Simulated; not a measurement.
Entries from a set of simulations; values are calculated unless marked as measured.

```
! title: AlIn (built on the sites of a database entry of ScBi): from the cell to its phonons
! method: DFT PBEsol, scalar-relativistic, plane waves, PAW
! program: unnamed code
! settings of one run: cutoff 420 eV, 12×12×12 k-mesh, 4×4×4 q-mesh, Methfessel-Paxton occupations, smearing width 0.2 eV
! cost: 5 runs, 2.1 min in all on 4 threads of Intel Xeon 6975P-C (Granite Rapids), shared host (the runs of this entry)
! notes: The structure was built from a prototype and need not be the compound’s stable phase. The program’s warnings: vibrations at or below zero. With no gap, or one that is small against the smearing, the frequencies hang on the k mesh and the smearing, most of all near Kohn anomalies. The starting cell was built on a prototype and not taken from a measurement, so the phase need not exist. These are harmonic frequencies at zero temperature: anharmonic shifts, linewidths and thermal expansion are left out.
! space group after relaxation (within 0.01 Å): Fm-3m
! volume per atom: 23.2 Å³
! electronic character: no gap on this mesh
! highest optical mode at the zone centre (no LO-TO term): 213 cm⁻¹
! lowest optical zone-centre mode: 213 cm⁻¹
! lowest mode on the q mesh (acoustic modes at Γ apart): -55.2 cm⁻¹
! highest frequency on the path or at a solved wavevector: 236 cm⁻¹
! imaginary modes on the 4×4×4 q mesh: yes
CELL_PARAMETERS angstrom
0.00000 2.85180 2.85180
2.85180 0.00000 2.85180
2.85180 2.85180 0.00000
ATOMIC_POSITIONS crystal
Al 0.50000 0.50000 0.50000
In 0.00000 0.00000 0.00000
```

[Logs are printed without paths, hosts, clocks, repeated set-up lines and the standing remarks that a program may print on its own settings, such as how far it seeks lower states.]

[Hosts, paths, dates, database ids (printed as entryN), source tags and the programs' standing remarks are cut or masked in the printed files.]
